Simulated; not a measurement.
# Phonons of LiW2 in the C11b ordering, part 2 of 3

Question: is the lattice of LiW2 in the C11b ordering stable, and if so, what are its coupling constant and resistivity?

DFT PBE, scalar-relativistic, plane waves, PAW.

So far. Step 2 (Rough relaxation): The largest force is now 0.0031 eV/Å and the largest stress component 0.23 GPa. Step 3 (Relaxation): The largest force is now 0.0012 eV/Å and the largest stress component 0.0075 GPa. The relaxed cell has a = 3.301, c = 8.180 Å (conventional setting).

The structure was built from a prototype and need not be the compound's stable phase.

### 4. Tight relaxation

Phonons are second derivatives about the minimum, so the remaining forces must be small: the thresholds are tightened.

input.yaml reads:

```yaml
crystal:
  lattice:
    - [3.3009546344, 0.0, 1.6786e-06]
    - [0.0, 3.3009546344, 1.6786e-06]
    - [1.6504752374, 1.6504752374, 4.0898995898]
  atoms:
    - { symbol: Li, position: [0.0, 0.0, 0.0] }
    - { symbol: W, position: [0.669514744, 0.669514744, 0.660970512] }
    - { symbol: W, position: [0.330485256, 0.330485256, 0.339029488] }
kpoints:
  mp_grid: { grid: [10, 10, 10] }
hamiltonian:
  xc: pbe
scf:
  occupations: { method: methfessel_paxton, width: 0.2 }
output:
  forces: true
  stress: true
  eigenvalues: true
relax:
  adjacent_minimum: "off"
  f_tol: 0.001
  max_steps: 60
  cell: { stress_tol: 0.01 }
```

Launch:

```sh
> dft run input.yaml --threads 4 --pin off --max-ram 8192MiB --backend cpu --events-out ev --progress --plain --runs-dir out
```

Numbers of over 12 decimals in the logs are rounded to 6 here.

The log of the run:

```text
[the first part of the log is left out]
  E_vxc        = -489.103583  (∫ρ·V_xc dr)
  E_paw        = -17146.391489  (= ΣΔE_a)
  E_vpaw       = -262.785280  (= ΣTr[D̂ρ^β])
  E_aug_tail   = -0.000087  (compensation charges beyond the density's cutoff)
  E_ewald      = -3046.211352
  E_smearing   = -0.016009  (= −TS)
  E_closure    = 0.000000  (closes the sum)
  Σ components = -20972.686595   (vs F -20972.686595, Δ=0.00e0)
--- Forces (eV/Å), atoms counted from 1 ---
  atom   1  Li     0.00000000     0.00000000     0.00000000
[...]
0.000000       0.000000      -0.001400
  P = ⅓ Tr σ = 0.0000 GPa (0.000 kbar)
--- Band table (eV; the first three rows and the last of 102) ---
[...]
--- Relaxed structure (4 steps of the walk, 4 accepted, 1 SCFs on fresh bases) ---
[...]
cell:  # Å, volume = 44.5566 Å³
    - [3.301220, -4.268362396726221e-13, 1.6787378598131242e-6]
    - [-4.2683623967272097e-13, 3.301220, 1.6787378598133188e-6]
    - [1.650608, 1.650608, 4.088494]
  atoms:
    - { symbol: Li, position: [0, 0, 0] }
    - { symbol: W, position: [0.669482, 0.669482, 0.661036] }
    - { symbol: W, position: [0.330518, 0.330518, 0.338964] }
```

It took 4.2 s on 4 threads of Intel Xeon Platinum 8488C (Sapphire Rapids), shared host; peak memory 0.47 GiB; 15 s of CPU time.

Little changed from the start: no atom moved by 0.005 Å and no cell edge by 0.1 %.

Numbers from this step:

```
pressure : 2.48e-5 GPa
```

The largest force is now 1.4e-4 eV/Å and the largest stress component 0.0014 GPa, small enough for phonons.

### 5. Lattice stability: q 2×2×2, k 6×6×6

Before any scattering is computed, the phonons show whether the structure is a minimum.

input.yaml reads:

```yaml
crystal:
  lattice:
    - [3.3012202492, 0.0, 1.6787e-06]
    - [0.0, 3.3012202492, 1.6787e-06]
    - [1.6506080455, 1.6506080455, 4.0884942965]
  atoms:
    - { symbol: Li, position: [0.0, 0.0, 0.0] }
    - { symbol: W, position: [0.6694821332, 0.6694821332, 0.6610357335] }
    - { symbol: W, position: [0.3305178668, 0.3305178668, 0.3389642665] }
kpoints:
  mp_grid: { grid: [6, 6, 6] }
hamiltonian:
  xc: pbe
scf:
  occupations: { method: methfessel_paxton, width: 0.2 }
output:
  eigenvalues: true
phonons:
  method: dfpt
  qmesh: [2, 2, 2]
  temperatures: { t_max: 1000, t_step: 50 }
  qpath:
    path:
      - [[0.0, 0.0, 0.0], [0.5, 0.5, 0.5], [0.5, 0.5, 0.75], [0.5, 0.0, 0.5], [0.0, 0.0, 0.0], [0.0, 0.0, 0.5], [0.4185047, 0.0, 0.70925235]]
      - [[0.5814953, 0.0, 0.29074765], [0.0, 0.0, 0.0]]
      - [[0.5, 0.5, 0.5], [0.5814953, 0.4185047, 0.5]]
      - [[0.4185047, 0.4185047, 0.9185047], [0.0, 0.0, 0.5]]
    npoints: 10
```

The log of the run:

```text
[...]
Crystal: 3 atoms, lattice volume = 44.557 Å³
Basis set: ecut = 420 eV, 865 PW (Γ), exchange–correlation on 64×64×64 points (8 copies of the dense FFT grid, shifted against one another)
Bands: 20, of which v1, the nominal top of the filled ones, is band 16 counted from 1 (15 counted from 0)
Symmetry: 16 space group operations
k-points: 30 of 216
[...]
SCF iter   1: F=—  HF=-20972.672031 eV  |F-HF|=—  |Δ(HF+E_count)|=         —  Δρ=5.98e-3  dr2=2.44e-2  ethr=1.77e-3  ⟨swp⟩=5.0  Hψ=2557  notcnv=0
[...]
SCF iter   9: F=-20972.666442 eV  HF=-20972.666442 eV  |F-HF|=7.28e-12  |Δ(HF+E_count)|=  3.64e-12  S|Δr|=    0.00e0  Δρ=4.11e-8  dr2=5.90e-13  ethr=1.00e-12  ⟨swp⟩=5.4  Hψ=2300  notcnv=0
SCF 1 converged in 9 iterations: F = -20972.666442 eV  dr2 = 5.90e-13
[...]
phonons: the bands overlap, so this run is a metal and interpolates without the dipole-dipole term. If the crystal is really an insulator or semiconductor, its LO-TO splitting is missing
NSCF: frozen V_eff on 30 k-points
[...]
DFPT response loops at q = (0, 0, 0) (fractional): preconditioner auto → Kerker (q_TF=auto, 2.568 Å⁻¹) (partly filled bands, converged f_vac=0.000); β = 1.00, the filter's whole step (`scf.mixing.beta` (0.50) is not read by the response loops under this deck's `scf.mixing.preconditioner`; to damp them name `kerker` or `kerker_dos`, under which they read `scf.mixing.beta`, and type it under 1.00, their step now; both keys bind the ground state too); Broyden in place of MSR1
[...]
SCF converged after 9 iterations
Stability not checked: this state was not tested for a lower state beside it, because cold or Methfessel-Paxton smearing, or corrected tetrahedra, fill the levels in a way that the test cannot read (fill_not_monotonic; see scf.lower_state_search)
Free energy (F): -20972.666442 eV
[...]
Internal energy: -20972.654104 eV  (E = F + TS)
E sigma→0 (E₀):  -20972.663358 eV
Entropy (-TS):   -0.012338 eV (-4.113 meV/atom)
Fermi energy:    16.317354 eV
[...]
--- Band table (eV; the first three rows and the last of 30) ---
  k-point 0: bands = [... 12 lower, 15.4443, 15.6595, 16.4884, 16.4884, 16.7380, 16.9801, 16.9801, 20.7857]
  k-point 1: bands = [... 12 lower, 15.1602, 15.7065, 16.1075, 16.1075, 17.0298, 17.5718, 17.5718, 20.6709]
  k-point 2: bands = [... 12 lower, 14.3178, 15.7571, 15.7571, 15.8057, 17.6203, 18.5131, 18.5131, 20.4401]
  k-point 29: bands = [... 12 lower, 13.7589, 15.1360, 15.7719, 16.4856, 19.0087, 19.3381, 19.3624, 19.5348]
--- Phonons (Γ-DFPT): 4 representative perturbations + reference (Σ response iterations 12) ---
  ASR residual: 1.139e-5 → 0.000e0 eV/Å²; symmetrization residual: 2.182e-7 eV/Å²
  ASR residual per site (eV/Å²): 1.14e-5 6.78e-6 6.78e-6
  Γ frequencies (cm⁻¹): 0.00 0.00 0.00 159.72 159.72 167.32 468.82 468.82 524.46
--- Phonons (arbitrary-q DFPT): 4 irreducible q on the 2×2×2 mesh ---
  q = [0.0000, 0.0000, 0.0000] (star 1, of the zone-centre solve; hermiticity 3.90e-8, symmetrization 8.33e-9): -0.00 -0.00 0.00 159.72 159.72 167.32 468.82 468.82 524.46
  q = [0.0000, 0.0000, -0.5000] (star 1, 4 solved perturbations in 272 linear systems a pass and spin channel, the states on 112 of 216 k-point pairs; hermiticity 1.71e-4, symmetrization 9.22e-5): 52.18 52.18 97.57 97.57 127.95 191.68 457.22 457.22 526.57
[...]
sum rule: each row above includes the acoustic sum rule's correction from the zone centre's row sums; it moved no ω² by more than (0.67 cm⁻¹)²
  mesh force constants: q→R imaginary residual 1.53e-17; ASR residual 1.139e-5 → 0.000e0 eV/Å²; symmetrization residual 1.243e-14 eV/Å²
  interpolated dispersion: 94 rows × 9 modes
  density of states and harmonic sums: on the 20×20×16 q-mesh, interpolated from the force constants of a 2×2×2 supercell (no non-analytic term)
  largest difference from the sums on the solved wave vectors: F 3.02e-2 eV, S 5.42e-5 and C_V 2.41e-5 eV/K
  zero-point energy: 0.130396 eV/cell   skipped modes (ω ≤ 0): 136, of them read as no rigid motion or as one in doubt: 133 (9.531e-2 modes/cell left out, lowest -30.26 cm⁻¹)   left out of the sums: 1.06e-2 of the cell's modes: C_V's classical limit lies that fraction below 3 k_B per atom; for a crystal, a wire or a layer, F and S can be off by more, and a phonons.interpolated_qmesh denser along its periods is the remedy for the sampling
```

Elapsed: 25 s, on 4 threads; peak memory 0.66 GiB; 90 s of CPU time.

In the SCF lines HF is the Harris–Foulkes energy and dr2 the Hartree energy of the density residual, in eV; the loop may stop once dr2 is under the threshold and the program's other checks hold. Hψ counts applications of the Hamiltonian.

Numbers from this step:

- share of imaginary modes in the plain interpolation between solved wavevectors: 0.0105
- highest frequency, solved or plainly interpolated: 529.4 cm⁻¹

Solved on the 2×2×2 mesh alone; all other wavevectors are interpolated. The phonon branches at the labelled points (cm⁻¹):

```csv
point,branch 1,branch 2,branch 3,branch 4,branch 5,branch 6,branch 7,branch 8,branch 9
Γ,0,0,0,160,160,167,469,469,524
halfway,52,54,123,125,132,170,457,466,527
X,45,69,127,140,141,175,452,464,529
halfway,48,65,126,141,147,170,454,462,529
P,56,56,125,142,160,160,458,458,529
halfway,61,81,112,126,149,156,455,461,528
N,25,87,122,126,131,144,451,465,527
halfway,-30,77,96,137,149,152,460,467,526
Γ,0,0,0,160,160,167,469,469,524
halfway,25,25,88,135,135,181,463,463,526
M,52,52,98,98,128,192,457,457,527
halfway,76,79,100,109,118,169,455,459,527
S,82,108,116,118,120,126,451,463,528
jump to S0,82,108,116,118,120,126,451,463,528
halfway,7,86,96,129,150,152,458,468,526
Γ,0,0,0,160,160,167,469,469,524
jump to X,45,69,127,140,141,175,452,464,529
halfway,51,69,127,139,141,173,452,464,529
R,63,70,127,134,139,169,453,463,529
jump to G,63,70,127,134,139,169,453,463,529
halfway,66,105,112,113,117,155,457,457,528
M,52,52,98,98,128,192,457,457,527
```

The phonon branches as a text plot (rows in cm⁻¹; labels by their first letter):

```
    518 |********************************************************
    494 |
    471 |************  *****************     **************
    448 |    *******************        ************   **********
    425 |
    401 |
    378 |
    355 |
    331 |
    308 |
    285 |
    261 |
    238 |
    215 |
    191 |                             *****                    **
    168 |****************        *****     **       ******   **
    145 | *** ********************   **      *  *****  ******
    122 |   ********************       *************   **********
     98 |  *  **          *******     * ************      *******
     75 |     * ****   ***      *          ** ***  *   ****** **
     52 | * ***************      **  *  ***      *  ** **    ****
     28 |****              ***    *** **          *  **
      5 |* *                       ***             *
    -18 |**                   ******                ***
         Γ        X  P      N      Γ     M    S|S     ΓR|G      M
```

Lowest modes at the softest wavevector of the mesh. The modes at q = (0.500, 0.000, 0.000) (shares of kinetic energy by element, %):

```
mode  frequency (cm⁻¹)  Li %  W %
   1              24.9     2   98
   2              87.2     0  100
   3             122.4     0  100
   4             126.0     0  100
   5             130.8     1   99
   6             143.9     0  100
```

Displacements in mode 1 (24.9 cm⁻¹), the largest set to 1, in the home cell:
```
Li1  0.70  0.00  0.75
W2  -0.44  0.00 -1.00
W3   0.44  0.00  1.00
```

Displacements in mode 4 (126.0 cm⁻¹), the largest set to 1, in the home cell:
```
Li1  0.00  0.03  0.00
W2   0.00 -1.00  0.00
W3   0.00  1.00  0.00
```

The modes has structure finer than the step of the table below, so its rows give means over 25 cm⁻¹, whole bins alone (the curve runs from -40.2 to 555 cm⁻¹). Peaks (cm⁻¹: height): Li 457.9: 0.113, 529.0: 0.0842; W 128.3: 0.0679.

Phonopy on the run's constants, 19x19x13 mesh, Gaussian sigma 4.3 cm⁻¹. Modes against wavenumber; means over each step; values in 1/cm⁻¹/cell:

| wavenumber (cm⁻¹) | Li | W |
| --- | --- | --- |
| -25 | 4.2e-5 | 0.00260 |
| 0 | 3.6e-5 | 0.00214 |
| 25 | 1.1e-4 | 0.00707 |
| 50 | 3.3e-4 | 0.0230 |
| 75 | 2.9e-4 | 0.0309 |
| 100 | 2.0e-4 | 0.0426 |
| 125 | 3.1e-4 | 0.0648 |
| 150 | 3.1e-4 | 0.0520 |
| 175 | 3.0e-5 | 0.0129 |
| 200 | 0 | 3.2e-4 |
| 225 | 0 | 0 |
| 250 | 0 | 0 |
| 275 | 0 | 0 |
| 300 | 0 | 0 |
| 325 | 0 | 0 |
| 350 | 0 | 0 |
| 375 | 0 | 0 |
| 400 | 0 | 0 |
| 425 | 1.1e-5 | 0 |
| 450 | 0.0531 | 9.2e-4 |
| 475 | 0.0255 | 3.6e-4 |
| 500 | 4.5e-5 | 4.4e-7 |
| 525 | 0.0387 | 3.7e-4 |

No LO-TO term; unit eigenvectors of the mass-weighted matrix. The modes at Γ (shares of kinetic energy by element, %):

| mode | frequency (cm⁻¹) | symmetry | Li % | W % |
| --- | --- | --- | --- | --- |
| 1 | 0.0 | unnamed | 2 | 98 |
| 2 | 0.0 | unnamed | 2 | 98 |
| 3 | 0.0 | unnamed | 2 | 98 |
| 4 | 159.7 | Eg | 0 | 100 |
| 5 | 159.7 | Eg | 0 | 100 |
| 6 | 167.3 | A1g | 0 | 100 |
| 7 | 468.8 | Eu | 98 | 2 |
| 8 | 468.8 | Eu | 98 | 2 |
| 9 | 524.5 | A2u | 98 | 2 |

Displacements in mode 4 (159.7 cm⁻¹), the largest set to 1:
```
Li1  0.00  0.00  0.00
W2  -0.48 -1.00  0.00
W3   0.48  1.00  0.00
```

Displacements in mode 7 (468.8 cm⁻¹), the largest set to 1:
```
Li1  0.26  1.00  0.00
W2   0.00 -0.02  0.00
W3   0.00 -0.02  0.00
```

Among the solved wavevectors the lowest mode, translations apart, is 24.9 cm⁻¹, so these are real on this k mesh.

### 6. Electron–phonon run: q 2×2×2, k 6×6×6, scattering 8×8×8

A first run on coarse meshes.

Edit input.yaml of step 5 so:

```diff
@@ -28 +28,5 @@
     npoints: 10
+  electrical_resistivity:
+    mesh: [8, 8, 8]
+    temperatures: [20.0, 50.0, 77.0, 100.0, 150.0, 200.0, 300.0, 400.0, 600.0, 800.0]
+  electron_occupations: "off"
```

The log of the run:

```text
[the first part of the log is left out]
  E_nonlocal   = -28.725779
  E_hartree    = 626.196455
  E_xc         = -542.795058
  E_vxc        = -489.117237  (∫ρ·V_xc dr)
  E_paw        = -17146.421789  (= ΣΔE_a)
  E_vpaw       = -262.818116  (= ΣTr[D̂ρ^β])
  E_aug_tail   = -0.000087  (compensation charges beyond the density's cutoff)
  E_ewald      = -3046.211352
  E_smearing   = -0.012338  (= −TS)
  E_closure    = 0.000000  (closes the sum)
  Σ components = -20972.666442   (vs F -20972.666442, Δ=0.00e0)
--- Band table (eV; the first three rows and the last of 30) ---
  k-point 0: bands = ["-57.2492", "-57.0690", "-28.1155", "-21.7603", "-21.6902", "-21.6902", "-21.0753", "-21.0753", "-21.0365", "8.6328", "12.4541", "13.1573", "15.4443", "15.6595", "16.4884", "16.4884", "16.7380", "16.9801", "16.9801", "20.7857"]
  k-point 1: bands = ["-57.2437", "-57.0747", "-28.1163", "-21.7132", "-21.7004", "-21.7004", "-21.0849", "-21.0643", "-21.0643", "8.8899", "12.3354", "12.9784", "15.1602", "15.7065", "16.1075", "16.1075", "17.0298", "17.5718", "17.5718", "20.6709"]
  k-point 2: bands = ["-57.2312", "-57.0875", "-28.1179", "-21.7197", "-21.7197", "-21.5837", "-21.2171", "-21.0433", "-21.0433", "9.5519", "12.1269", "12.6302", "14.3178", "15.7571", "15.7571", "15.8057", "17.6203", "18.5131", "18.5131", "20.4401"]
  k-point 29: bands = ["-57.1624", "-57.1371", "-28.1089", "-21.9674", "-21.9460", "-21.5717", "-21.1841", "-21.0745", "-21.0505", "12.4150", "13.0854", "13.7438", "13.7589", "15.1360", "15.7719", "16.4856", "19.0087", "19.3381", "19.3624", "19.5348"]
--- Phonons (Γ-DFPT): 4 representative perturbations + reference (Σ response iterations 16) ---
  ASR residual: 1.081e-5 → 0.000e0 eV/Å²; symmetrization residual: 9.053e-8 eV/Å²
  ASR residual per site (eV/Å²): 1.08e-5 6.35e-6 6.35e-6
  Γ frequencies (cm⁻¹): 0.00 0.00 0.00 159.72 159.72 167.32 468.82 468.82 524.46
--- Phonons (arbitrary-q DFPT): 4 irreducible q on the 2×2×2 mesh ---
  q = [0.0000, 0.0000, 0.0000] (star 1, of the zone-centre solve; hermiticity 1.62e-8, symmetrization 3.67e-9): -0.00 0.00 0.00 159.72 159.72 167.32 468.82 468.82 524.46
  q = [0.0000, 0.0000, -0.5000] (star 1, 4 solved perturbations in 272 linear systems a pass and spin channel, the states on 112 of 216 k-point pairs; hermiticity 7.10e-5, symmetrization 6.06e-5): 52.18 52.18 97.57 97.57 127.95 191.68 457.22 457.22 526.57
  q = [0.0000, -0.5000, 0.0000] (star 4, 6 solved perturbations in 584 linear systems a pass and spin channel, the states on 112 of 216 k-point pairs; hermiticity 1.78e-5, symmetrization 2.95e-6): 24.89 87.25 122.44 126.03 130.82 143.91 451.21 464.60 527.38
  q = [-0.5000, -0.5000, 0.0000] (star 2, 4 solved perturbations in 360 linear systems a pass and spin channel, the states on 112 of 216 k-point pairs; hermiticity 3.46e-9, symmetrization 1.49e-9): 45.27 69.05 126.74 140.24 141.32 174.65 452.24 464.19 529.35
  sum rule: each row above includes the acoustic sum rule's correction from the zone centre's row sums; it moved no ω² by more than (0.65 cm⁻¹)²
  mesh force constants: q→R imaginary residual 1.53e-17; ASR residual 1.081e-5 → 0.000e0 eV/Å²; symmetrization residual 1.421e-14 eV/Å²
  interpolated dispersion: 94 rows × 9 modes
  density of states and harmonic sums: on the 20×20×16 q-mesh, interpolated from the force constants of a 2×2×2 supercell (no non-analytic term)
  largest difference from the sums on the solved wave vectors: F 3.02e-2 eV, S 5.42e-5 and C_V 2.41e-5 eV/K
  zero-point energy: 0.130396 eV/cell   skipped modes (ω ≤ 0): 136, of them read as no rigid motion or as one in doubt: 133 (9.531e-2 modes/cell left out, lowest -30.26 cm⁻¹)   left out of the sums: 1.06e-2 of the cell's modes: C_V's classical limit lies that fraction below 3 k_B per atom; for a crystal, a wire or a layer, F and S can be off by more, and a phonons.interpolated_qmesh denser along its periods is the remedy for the sampling
Error: electrical resistivity: the mode of lowest frequency at the wavevector [0.0000, 0.2500, 0.0000] is imaginary, -29.85 cm⁻¹ (written negative): every mode at the wavevectors of the force constants' own supercell is real, and this one is interpolated between them; take force constants of more repeats (phonons.supercell, under dfpt phonons.qmesh), or, with a block electrical_resistivity or superconductivity, name a file of force constants under which the crystal is stable (phonons.electron_phonon_force_constants)
The harmonic force constants that this run solved are whole in <dir>
```

The job ended after 31 s (4 threads; peak memory 0.67 GiB).

The run ended with an error.

The program's message: “electrical resistivity: the mode of lowest frequency at the wavevector [0.0000, 0.2500, 0.0000] is imaginary, -29.85 cm⁻¹ (written negative): every mode at the wavevectors of the force constants' own …”

The run stops because a mode is imaginary on the scattering mesh, where no scattering rate is defined; denser k meshes, other smearings and, between solved wavevectors, finer q meshes show whether the instability is real.

(Continued in part 3 of 3.)

[Logs are printed without paths, hosts, clocks, repeated set-up lines and the standing remarks that a program may print on its own settings, such as how far it seeks lower states.]

[Hosts, paths, dates, database ids (printed as entryN), source tags and the programs' standing remarks are cut or masked in the printed files.]
